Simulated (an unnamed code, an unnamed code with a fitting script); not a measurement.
# Mesh, cutoff and frequencies in RPA: MgAl2C2 (P-3m1), part 3 of 4

Wanted: convergence and cost of the RPA correlation energy of MgAl2C2 (P-3m1).

unnamed code; EXX+RPA on LDA, plane waves, norm-conserving pseudopotentials.

So far. Step 17 (Long-wave term, 4×4×2 mesh, cutoffs to 160 eV, 277 …): Extrapolated from these cutoffs, the correlation energy is -6.22 eV per atom (fit error 0.05); such a limit moves with the range of cutoffs.

## (18) Response cutoff, 4×4×2 mesh, cutoffs to 340 eV, 817 empty bands

File input.yaml:

```yaml
crystal:
  lattice:
    - [3.377, 0.0, 0.0]
    - [-1.6885, 2.9245677886, 0.0]
    - [0.0, 0.0, 5.817]
  atoms:
    - { symbol: Mg, position: [0.0, 0.0, 0.0] }
    - { symbol: Al, position: [0.3333333333, 0.6666666667, 0.350255194] }
    - { symbol: Al, position: [0.6666666667, 0.3333333333, 0.649744806] }
    - { symbol: C, position: [0.3333333333, 0.6666666667, 0.7282484986] }
    - { symbol: C, position: [0.6666666667, 0.3333333333, 0.2717515014] }
kpoints:
  mp_grid: { grid: [4, 4, 2] }
hamiltonian:
  xc: lda
  pseudopotentials: { kind: nc, xc_functional: pbe }
scf:
  occupations: { method: fixed }
  lower_state_search: "off"
  convergence: { dr2_threshold: 1.0e-09 }
output:
  rpa_energy:
    ecut_chi_ladder: [204, 238, 272, 306, 340]
    long_wavelength: optical_limit
    n_empty_bands: 817
basis:
  ecutwfc: 1142.878222
  xc_grid: 3
```

On the command line:

```sh
$ dft run input.yaml --threads 8 --pin off --max-ram 18432MiB --backend cpu --events-out ev --progress --plain --runs-dir out
```

What it wrote:

```text
[...]
Crystal: 5 atoms, lattice volume = 57.450 Å³
Basis set: ecut = 1142.878222 eV, 5049 PW (Γ), exchange–correlation on 120×120×216 points (27 copies of the dense FFT grid, shifted against one another)
Bands: 17, of which v1, the nominal top of the filled ones, is band 12 counted from 1 (11 counted from 0)
Symmetry: 12 space group operations
[...]
k-points: 8 of 32
[...]
( 0.0000,  0.2500,  0.5000)    0.76168     0.132108           0.131848   0.065295
    ( 0.2500,  0.2500,  0.0000)    0.93029     0.176645           0.176256   0.094324
    ( 0.0000,  0.5000,  0.0000)    1.07421     0.213159           0.212636   0.121565
    ( 0.2500,  0.2500,  0.5000)    1.07569     0.214907           0.214381   0.122266
  core–valence xc dropped  : E_EXX =     -2008.789897 eV   E_EXX+RPA =     -2044.001451 eV
  core–valence xc semilocal: E_EXX =     -2248.270382 eV   E_EXX+RPA =     -2283.481936 eV
[key lines of the parts left out:]
SCF converged after 9 iterations
Free energy (F): -2265.612471 eV
Fermi energy:    8.221943 eV
```

It took 4.4 min on 8 threads of Arm Neoverse V1, shared host; peak memory 8.5 GiB; 31 min of CPU time.

This step gave:

- exact exchange energy: -332.9613 eV
- RPA correlation energy: -35.21 eV

Extrapolated from these cutoffs, the correlation energy is -7.04 eV per atom (fit error 0.04); such a limit moves with the range of cutoffs.

## (19) Response cutoff, 4×4×2 mesh, cutoffs to 340 eV, 858 empty bands, volume +5 %

Edit input.yaml of step 18 so:

```diff
@@ -2,5 +2,5 @@
   lattice:
-    - [3.377, 0.0, 0.0]
-    - [-1.6885, 2.9245677886, 0.0]
-    - [0.0, 0.0, 5.817]
+    - [3.432370497, 0.0, 0.0]
+    - [-1.7161852485, 2.9725200456, 0.0]
+    - [0.0, 0.0, 5.9123776076]
   atoms:
@@ -24,3 +24,3 @@
     long_wavelength: optical_limit
-    n_empty_bands: 817
+    n_empty_bands: 858
 basis:
```

What it wrote:

```text
[...]
Crystal: 5 atoms, lattice volume = 60.323 Å³
Basis set: ecut = 1142.878222 eV, 5265 PW (Γ), exchange–correlation on 120×120×216 points (27 copies of the dense FFT grid, shifted against one another)
Bands: 17, of which v1, the nominal top of the filled ones, is band 12 counted from 1 (11 counted from 0)
Symmetry: 12 space group operations
[...]
k-points: 8 of 32
[...]
( 0.0000,  0.2500,  0.5000)    0.74939     0.132387           0.132137   0.064771
    ( 0.2500,  0.2500,  0.0000)    0.91528     0.176830           0.176454   0.093581
    ( 0.0000,  0.5000,  0.0000)    1.05688     0.213038           0.212533   0.120594
    ( 0.2500,  0.2500,  0.5000)    1.05834     0.214835           0.214329   0.121299
  core–valence xc dropped  : E_EXX =     -2008.828482 eV   E_EXX+RPA =     -2044.051997 eV
  core–valence xc semilocal: E_EXX =     -2248.082798 eV   E_EXX+RPA =     -2283.306313 eV
[key lines of the parts left out:]
SCF converged after 10 iterations
Free energy (F): -2265.480776 eV
Fermi energy:    7.721521 eV
```

Run time: 5.1 min. Hardware: 8 threads; peak memory 9.4 GiB; 36 min of CPU time.

This step gave:

```
exact exchange energy  : -331.0779 eV
RPA correlation energy : -35.22 eV
```

Extrapolated from these cutoffs, the correlation energy is -7.04 eV per atom (fit error 0.04); such a limit moves with the range of cutoffs.

## (20) Bands, 4×4×2 mesh, cutoffs to 160 eV, 637 empty bands

input.yaml, the sections that differ from step 19:

```yaml
crystal:
  lattice:
    - [3.377, 0.0, 0.0]
    - [-1.6885, 2.9245677886, 0.0]
    - [0.0, 0.0, 5.817]
  atoms:
    - { symbol: Mg, position: [0.0, 0.0, 0.0] }
    - { symbol: Al, position: [0.3333333333, 0.6666666667, 0.350255194] }
    - { symbol: Al, position: [0.6666666667, 0.3333333333, 0.649744806] }
    - { symbol: C, position: [0.3333333333, 0.6666666667, 0.7282484986] }
    - { symbol: C, position: [0.6666666667, 0.3333333333, 0.2717515014] }
output:
  rpa_energy:
    ecut_chi_ladder: [96, 112, 128, 144, 160]
    long_wavelength: optical_limit
    n_empty_bands: 637
# kpoints, hamiltonian, scf, basis: as in step 19
```

What it wrote:

```text
[...]
Crystal: 5 atoms, lattice volume = 57.450 Å³
Basis set: ecut = 1142.878222 eV, 5049 PW (Γ), exchange–correlation on 120×120×216 points (27 copies of the dense FFT grid, shifted against one another)
Bands: 17, of which v1, the nominal top of the filled ones, is band 12 counted from 1 (11 counted from 0)
Symmetry: 12 space group operations
[...]
k-points: 8 of 32
[...]
( 0.0000,  0.2500,  0.5000)    0.76168     0.132108           0.131702   0.065336
    ( 0.2500,  0.2500,  0.0000)    0.93029     0.176645           0.176032   0.094398
    ( 0.0000,  0.5000,  0.0000)    1.07421     0.213159           0.212335   0.121679
    ( 0.2500,  0.2500,  0.5000)    1.07569     0.214907           0.214083   0.122369
  core–valence xc dropped  : E_EXX =     -2008.789897 eV   E_EXX+RPA =     -2040.049284 eV
  core–valence xc semilocal: E_EXX =     -2248.270382 eV   E_EXX+RPA =     -2279.529768 eV
[key lines of the parts left out:]
SCF converged after 9 iterations
Free energy (F): -2265.612471 eV
Fermi energy:    8.221943 eV
```

Wall time 81 s (8 threads); peak memory 5.9 GiB; 8.6 min of CPU time.

Numbers from this step:

| Quantity | Value |
| --- | --- |
| exact exchange energy | -332.9613 eV |
| RPA correlation energy | -31.26 eV |

Extrapolated from these cutoffs, the correlation energy is -6.25 eV per atom (fit error 0.05); such a limit moves with the range of cutoffs.

## (21) Bands, 4×4×2 mesh, cutoffs to 160 eV, 669 empty bands, volume +5 %

Edit input.yaml of step 20 so:

```diff
@@ -2,5 +2,5 @@
   lattice:
-    - [3.377, 0.0, 0.0]
-    - [-1.6885, 2.9245677886, 0.0]
-    - [0.0, 0.0, 5.817]
+    - [3.432370497, 0.0, 0.0]
+    - [-1.7161852485, 2.9725200456, 0.0]
+    - [0.0, 0.0, 5.9123776076]
   atoms:
@@ -24,3 +24,3 @@
     long_wavelength: optical_limit
-    n_empty_bands: 637
+    n_empty_bands: 669
 basis:
```

What it wrote:

```text
[...]
Crystal: 5 atoms, lattice volume = 60.323 Å³
Basis set: ecut = 1142.878222 eV, 5265 PW (Γ), exchange–correlation on 120×120×216 points (27 copies of the dense FFT grid, shifted against one another)
Bands: 17, of which v1, the nominal top of the filled ones, is band 12 counted from 1 (11 counted from 0)
Symmetry: 12 space group operations
[...]
k-points: 8 of 32
[...]
( 0.0000,  0.2500,  0.5000)    0.74939     0.132387           0.131999   0.064812
    ( 0.2500,  0.2500,  0.0000)    0.91528     0.176830           0.176246   0.093659
    ( 0.0000,  0.5000,  0.0000)    1.05688     0.213038           0.212254   0.120702
    ( 0.2500,  0.2500,  0.5000)    1.05834     0.214835           0.214049   0.121399
  core–valence xc dropped  : E_EXX =     -2008.828482 eV   E_EXX+RPA =     -2040.153562 eV
  core–valence xc semilocal: E_EXX =     -2248.082798 eV   E_EXX+RPA =     -2279.407878 eV
[key lines of the parts left out:]
SCF converged after 10 iterations
Free energy (F): -2265.480776 eV
Fermi energy:    7.721521 eV
```

The job ended after 83 s (8 threads; peak memory 6.5 GiB).

This step gave:

```yaml
exact_exchange_energy: -331.0779 eV
rpa_correlation_energy: -31.33 eV
```

Extrapolated from these cutoffs, the correlation energy is -6.27 eV per atom (fit error 0.05); such a limit moves with the range of cutoffs.

## (22) Wavefunction cutoff, 4×4×2 mesh, cutoffs to 160 eV, 264 empty bands

Edit input.yaml of step 21 so:

```diff
@@ -2,5 +2,5 @@
   lattice:
-    - [3.432370497, 0.0, 0.0]
-    - [-1.7161852485, 2.9725200456, 0.0]
-    - [0.0, 0.0, 5.9123776076]
+    - [3.377, 0.0, 0.0]
+    - [-1.6885, 2.9245677886, 0.0]
+    - [0.0, 0.0, 5.817]
   atoms:
@@ -24,5 +24,5 @@
     long_wavelength: optical_limit
-    n_empty_bands: 669
+    n_empty_bands: 264
 basis:
-  ecutwfc: 1142.878222
+  ecutwfc: 800
   xc_grid: 3
```

What it wrote:

```text
Warning: basis.ecutwfc = 800 eV is below the records' recommended 1142.878222 eV, and the density's cutoff is lower with it unless basis.ecutrho_ratio is high enough to keep the records' density cutoff: compare with a run at a higher cutoff
[...]
Crystal: 5 atoms, lattice volume = 57.450 Å³
Basis set: ecut = 800 eV, 2985 PW (Γ), exchange–correlation on 96×96×162 points (27 copies of the dense FFT grid, shifted against one another)
[...]
( 0.0000,  0.2500,  0.5000)    0.76168     0.132200           0.130943   0.065385
    ( 0.2500,  0.2500,  0.0000)    0.93029     0.176760           0.174868   0.094464
    ( 0.0000,  0.5000,  0.0000)    1.07421     0.213276           0.210734   0.121758
    ( 0.2500,  0.2500,  0.5000)    1.07569     0.215029           0.212483   0.122447
  core–valence xc dropped  : E_EXX =     -2007.951967 eV   E_EXX+RPA =     -2039.194874 eV
  core–valence xc semilocal: E_EXX =     -2247.415249 eV   E_EXX+RPA =     -2278.658156 eV
[key lines of the parts left out:]
SCF converged after 9 iterations
Free energy (F): -2264.814684 eV
Fermi energy:    8.228063 eV
```

It took 23 s on 8 threads; peak memory 1.5 GiB.

Numbers from this step:

```yaml
exact_exchange_energy: -332.6453 eV
rpa_correlation_energy: -31.24 eV
```

Extrapolated from these cutoffs, the correlation energy is -6.25 eV per atom (fit error 0.05); such a limit moves with the range of cutoffs.

## (23) Wavefunction cutoff, 4×4×2 mesh, cutoffs to 160 eV, 277 empty bands, volume +5 %

Edit input.yaml of step 22 so:

```diff
@@ -2,5 +2,5 @@
   lattice:
-    - [3.377, 0.0, 0.0]
-    - [-1.6885, 2.9245677886, 0.0]
-    - [0.0, 0.0, 5.817]
+    - [3.432370497, 0.0, 0.0]
+    - [-1.7161852485, 2.9725200456, 0.0]
+    - [0.0, 0.0, 5.9123776076]
   atoms:
@@ -24,3 +24,3 @@
     long_wavelength: optical_limit
-    n_empty_bands: 264
+    n_empty_bands: 277
 basis:
```

What it wrote:

```text
[...]
Crystal: 5 atoms, lattice volume = 60.323 Å³
Basis set: ecut = 800 eV, 3069 PW (Γ), exchange–correlation on 96×96×180 points (27 copies of the dense FFT grid, shifted against one another)
Bands: 17, of which v1, the nominal top of the filled ones, is band 12 counted from 1 (11 counted from 0)
Symmetry: 12 space group operations
[...]
k-points: 8 of 32
[...]
( 0.0000,  0.2500,  0.5000)    0.74939     0.132479           0.131275   0.064859
    ( 0.2500,  0.2500,  0.0000)    0.91528     0.176944           0.175141   0.093722
    ( 0.0000,  0.5000,  0.0000)    1.05688     0.213154           0.210731   0.120779
    ( 0.2500,  0.2500,  0.5000)    1.05834     0.214955           0.212525   0.121475
  core–valence xc dropped  : E_EXX =     -2007.993169 eV   E_EXX+RPA =     -2039.302210 eV
  core–valence xc semilocal: E_EXX =     -2247.230047 eV   E_EXX+RPA =     -2278.539087 eV
[key lines of the parts left out:]
SCF converged after 9 iterations
Free energy (F): -2264.685236 eV
Fermi energy:    7.729809 eV
```

The job ended after 25 s (8 threads; peak memory 1.6 GiB; 2.5 min of CPU time).

This step gave:

* exact exchange energy: -330.7625 eV
* RPA correlation energy: -31.31 eV

Extrapolated from these cutoffs, the correlation energy is -6.26 eV per atom (fit error 0.05); such a limit moves with the range of cutoffs.

## (24) Pair-density box, 4×4×2 mesh, cutoffs to 160 eV, 264 empty bands

Edit input.yaml of step 23 so:

```diff
@@ -2,5 +2,5 @@
   lattice:
-    - [3.432370497, 0.0, 0.0]
-    - [-1.7161852485, 2.9725200456, 0.0]
-    - [0.0, 0.0, 5.9123776076]
+    - [3.377, 0.0, 0.0]
+    - [-1.6885, 2.9245677886, 0.0]
+    - [0.0, 0.0, 5.817]
   atoms:
@@ -24,5 +24,6 @@
     long_wavelength: optical_limit
-    n_empty_bands: 277
+    n_empty_bands: 264
+    ecutfock_ratio: 2
 basis:
-  ecutwfc: 800
+  ecutwfc: 1142.878222
   xc_grid: 3
```

What it wrote:

```text
[...]
Crystal: 5 atoms, lattice volume = 57.450 Å³
Basis set: ecut = 1142.878222 eV, 5049 PW (Γ), exchange–correlation on 120×120×216 points (27 copies of the dense FFT grid, shifted against one another)
Bands: 17, of which v1, the nominal top of the filled ones, is band 12 counted from 1 (11 counted from 0)
Symmetry: 12 space group operations
[...]
k-points: 8 of 32
[...]
( 0.0000,  0.2500,  0.5000)    0.76168     0.132108           0.130879   0.065336
    ( 0.2500,  0.2500,  0.0000)    0.93029     0.176645           0.174789   0.094399
    ( 0.0000,  0.5000,  0.0000)    1.07421     0.213159           0.210658   0.121680
    ( 0.2500,  0.2500,  0.5000)    1.07569     0.214907           0.212404   0.122369
  core–valence xc dropped  : E_EXX =     -2008.789898 eV   E_EXX+RPA =     -2040.049040 eV
  core–valence xc semilocal: E_EXX =     -2248.270382 eV   E_EXX+RPA =     -2279.529525 eV
[key lines of the parts left out:]
SCF converged after 9 iterations
Free energy (F): -2265.612471 eV
Fermi energy:    8.221943 eV
```

Elapsed: 27 s, on 8 threads; peak memory 2 GiB; 2.9 min of CPU time.

This step gave:

* exact exchange energy: -332.9613 eV
* RPA correlation energy: -31.26 eV

Extrapolated from these cutoffs, the correlation energy is -6.25 eV per atom (fit error 0.05); such a limit moves with the range of cutoffs.

## (25) Pair-density box, 4×4×2 mesh, cutoffs to 160 eV, 277 empty bands, volume +5 %

Edit input.yaml of step 24 so:

```diff
@@ -2,5 +2,5 @@
   lattice:
-    - [3.377, 0.0, 0.0]
-    - [-1.6885, 2.9245677886, 0.0]
-    - [0.0, 0.0, 5.817]
+    - [3.432370497, 0.0, 0.0]
+    - [-1.7161852485, 2.9725200456, 0.0]
+    - [0.0, 0.0, 5.9123776076]
   atoms:
@@ -24,3 +24,3 @@
     long_wavelength: optical_limit
-    n_empty_bands: 264
+    n_empty_bands: 277
     ecutfock_ratio: 2
```

What it wrote:

```text
[...]
Crystal: 5 atoms, lattice volume = 60.323 Å³
Basis set: ecut = 1142.878222 eV, 5265 PW (Γ), exchange–correlation on 120×120×216 points (27 copies of the dense FFT grid, shifted against one another)
Bands: 17, of which v1, the nominal top of the filled ones, is band 12 counted from 1 (11 counted from 0)
Symmetry: 12 space group operations
[...]
k-points: 8 of 32
[...]
( 0.0000,  0.2500,  0.5000)    0.74939     0.132387           0.131210   0.064812
    ( 0.2500,  0.2500,  0.0000)    0.91528     0.176830           0.175061   0.093659
    ( 0.0000,  0.5000,  0.0000)    1.05688     0.213038           0.210656   0.120703
    ( 0.2500,  0.2500,  0.5000)    1.05834     0.214835           0.212446   0.121399
  core–valence xc dropped  : E_EXX =     -2008.828483 eV   E_EXX+RPA =     -2040.153520 eV
  core–valence xc semilocal: E_EXX =     -2248.082799 eV   E_EXX+RPA =     -2279.407836 eV
[key lines of the parts left out:]
SCF converged after 10 iterations
Free energy (F): -2265.480776 eV
Fermi energy:    7.721521 eV
```

It took 27 s on 8 threads; peak memory 2.1 GiB.

Numbers from this step:

| Property | Result |
| --- | --- |
| exact exchange energy | -331.0779 eV |
| RPA correlation energy | -31.33 eV |

Extrapolated from these cutoffs, the correlation energy is -6.27 eV per atom (fit error 0.05); such a limit moves with the range of cutoffs.

## (26) k mesh, 6×6×3 mesh, cutoffs to 160 eV, 264 empty bands

input.yaml, the sections that differ from step 25:

```yaml
crystal:
  lattice:
    - [3.377, 0.0, 0.0]
    - [-1.6885, 2.9245677886, 0.0]
    - [0.0, 0.0, 5.817]
  atoms:
    - { symbol: Mg, position: [0.0, 0.0, 0.0] }
    - { symbol: Al, position: [0.3333333333, 0.6666666667, 0.350255194] }
    - { symbol: Al, position: [0.6666666667, 0.3333333333, 0.649744806] }
    - { symbol: C, position: [0.3333333333, 0.6666666667, 0.7282484986] }
    - { symbol: C, position: [0.6666666667, 0.3333333333, 0.2717515014] }
kpoints:
  mp_grid: { grid: [6, 6, 3] }
output:
  rpa_energy:
    ecut_chi_ladder: [96, 112, 128, 144, 160]
    long_wavelength: optical_limit
    n_empty_bands: 264
# hamiltonian, scf, basis: as in step 25
```

What it wrote:

```text
[...]
Crystal: 5 atoms, lattice volume = 57.450 Å³
Basis set: ecut = 1142.878222 eV, 5049 PW (Γ), exchange–correlation on 120×120×216 points (27 copies of the dense FFT grid, shifted against one another)
Bands: 17, of which v1, the nominal top of the filled ones, is band 12 counted from 1 (11 counted from 0)
Symmetry: 12 space group operations
[...]
k-points: 17 of 108
[...]
( 0.0000,  0.1667,  0.3333)    0.50779     0.069467           0.068924   0.030132
    ( 0.0000,  0.1667, -0.3333)    0.50779     0.068977           0.068434   0.030078
    ( 0.1667,  0.1667,  0.0000)    0.62019     0.095182           0.094368   0.044177
    ( 0.0000,  0.3333,  0.0000)    0.71614     0.118678           0.117587   0.057945
  core–valence xc dropped  : E_EXX =     -2008.808392 eV   E_EXX+RPA =     -2040.066827 eV
  core–valence xc semilocal: E_EXX =     -2248.292353 eV   E_EXX+RPA =     -2279.550788 eV
[key lines of the parts left out:]
SCF converged after 9 iterations
Free energy (F): -2265.689620 eV
Fermi energy:    8.347950 eV
```

Run time: 2.9 min. Hardware: 8 threads; peak memory 2.2 GiB; 19 min of CPU time.

Numbers from this step:

* exact exchange energy: -332.8456 eV
* RPA correlation energy: -31.26 eV

Extrapolated from these cutoffs, the correlation energy is -6.25 eV per atom (fit error 0.05); such a limit moves with the range of cutoffs.

## (27) k mesh, 6×6×3 mesh, cutoffs to 160 eV, 277 empty bands, volume +5 %

Edit input.yaml of step 26 so:

```diff
@@ -2,5 +2,5 @@
   lattice:
-    - [3.377, 0.0, 0.0]
-    - [-1.6885, 2.9245677886, 0.0]
-    - [0.0, 0.0, 5.817]
+    - [3.432370497, 0.0, 0.0]
+    - [-1.7161852485, 2.9725200456, 0.0]
+    - [0.0, 0.0, 5.9123776076]
   atoms:
@@ -24,3 +24,3 @@
     long_wavelength: optical_limit
-    n_empty_bands: 264
+    n_empty_bands: 277
 basis:
```

What it wrote:

```text
[...]
Crystal: 5 atoms, lattice volume = 60.323 Å³
Basis set: ecut = 1142.878222 eV, 5265 PW (Γ), exchange–correlation on 120×120×216 points (27 copies of the dense FFT grid, shifted against one another)
Bands: 17, of which v1, the nominal top of the filled ones, is band 12 counted from 1 (11 counted from 0)
Symmetry: 12 space group operations
[...]
k-points: 17 of 108
[...]
( 0.0000,  0.1667,  0.3333)    0.49960     0.069817           0.069297   0.029886
    ( 0.0000,  0.1667, -0.3333)    0.49960     0.069291           0.068771   0.029831
    ( 0.1667,  0.1667,  0.0000)    0.61019     0.095577           0.094801   0.043830
    ( 0.0000,  0.3333,  0.0000)    0.70459     0.118993           0.117953   0.057489
  core–valence xc dropped  : E_EXX =     -2008.846519 eV   E_EXX+RPA =     -2040.161224 eV
  core–valence xc semilocal: E_EXX =     -2248.104691 eV   E_EXX+RPA =     -2279.419396 eV
[key lines of the parts left out:]
SCF converged after 9 iterations
Free energy (F): -2265.560458 eV
Fermi energy:    7.856863 eV
```

Run time: 3.2 min. Hardware: 8 threads; peak memory 2.4 GiB.

Numbers from this step:

```yaml
exact_exchange_energy: -330.9582 eV
rpa_correlation_energy: -31.31 eV
```

Extrapolated from these cutoffs, the correlation energy is -6.26 eV per atom (fit error 0.05); such a limit moves with the range of cutoffs.

(Continued in part 4 of 4.)

[Paths, hosts, dates, memory and timing lines, banners, echoed tables and standing remarks are left out of the program output.]

[Logs are printed without paths, hosts, clocks, repeated set-up lines and the standing remarks that a program may print on its own settings, such as how far it seeks lower states.]

[Runs of the session that timed out or met a known fault of the program may be left out.]

[Hosts, paths, dates, database ids (printed as entryN), source tags and the programs' standing remarks are cut or masked in the printed files.]
